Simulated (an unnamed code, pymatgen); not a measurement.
## From a powder pattern to the unit cell

A single-phase powder gives the lines below with Cu Kα (mean) X-rays, λ = 1.54184 Å. Its formula is AlC. Its calculated density is 2.57 g/cm³.

Calculated pattern (pymatgen): kinematic powder X-ray diffraction, neutral independent atoms without anomalous dispersion, Lorentz-polarisation factor of an unpolarised beam without monochromator, no thermal factor. Listed are lines of intensity 2 or more between 0° and 150°.

| 2θ (°) | I |
| --- | --- |
| 33.331 | 100.0 |
| 38.677 | 16.4 |
| 55.850 | 48.7 |
| 66.617 | 35.9 |
| 69.999 | 4.8 |
| 82.951 | 7.3 |
| 92.394 | 15.0 |
| 95.544 | 6.5 |
| 108.416 | 19.2 |
| 118.712 | 16.4 |
| 138.987 | 12.7 |

Find the lattice, the cell and the symmetry.

Take 1/d² = (2 sin θ/λ)² for each line. The values are whole multiples N of one number, 0.046129 Å⁻², so the metric is cubic with N = h² + k² + l².

| 2θ (°) | 1/d² (Å⁻²) | N | hkl | a = d√N (Å) |
| --- | --- | --- | --- | --- |
| 33.331 | 0.13839 | 3 | 111 | 4.6560 |
| 38.677 | 0.18451 | 4 | 200 | 4.6560 |
| 55.850 | 0.36903 | 8 | 220 | 4.6560 |
| 66.617 | 0.50741 | 11 | 311 | 4.6560 |
| 69.999 | 0.55355 | 12 | 222 | 4.6560 |
| 82.951 | 0.73806 | 16 | 400 | 4.6560 |
| 92.394 | 0.87644 | 19 | 331 | 4.6560 |
| 95.544 | 0.92258 | 20 | 420 | 4.6560 |
| 108.416 | 1.10708 | 24 | 422 | 4.6560 |
| 118.712 | 1.24547 | 27 | 511, 333 | 4.6560 |
| 138.987 | 1.47611 | 32 | 440 | 4.6560 |

Cell: a = 4.6560 Å; volume 100.9 Å³.

All indices obey h, k, l all odd or all even, so the lattice is face-centred (F). The space group sets no further condition on zones or rows. Absences alone leave F23, Fm-3, F432, F-43m and Fm-3m; intensities must choose among them.

Z = ρV/(1.6605 M) = 2.57 × 100.9/(1.6605 × 38.99) = 4.01, so Z = 4.

The pattern was computed from this structure, AlC, F-43m (no. 216):

| site | atom | x | y | z |
| --- | --- | --- | --- | --- |
| 4a | Al | 0 | 0 | 0 |
| 4c | C | 1/4 | 1/4 | 1/4 |

The structure is made up (other elements in a known structure type) and was relaxed with DFT (PBE) in that symmetry; it need not be stable.

Run times and hardware (AlC), all on 4 threads of Arm Neoverse V1, shared host:

| program | run | level | atoms | k-mesh | cutoff | wall time |
| --- | --- | --- | --- | --- | --- | --- |
| pymatgen | X-ray powder pattern | – | – | – | – | 1.5 s |
| unnamed code | cell relaxation | PBE | 2 | 10×10×10 | 420 eV | 2.5 s |

[A formula made up here can match a known compound.]
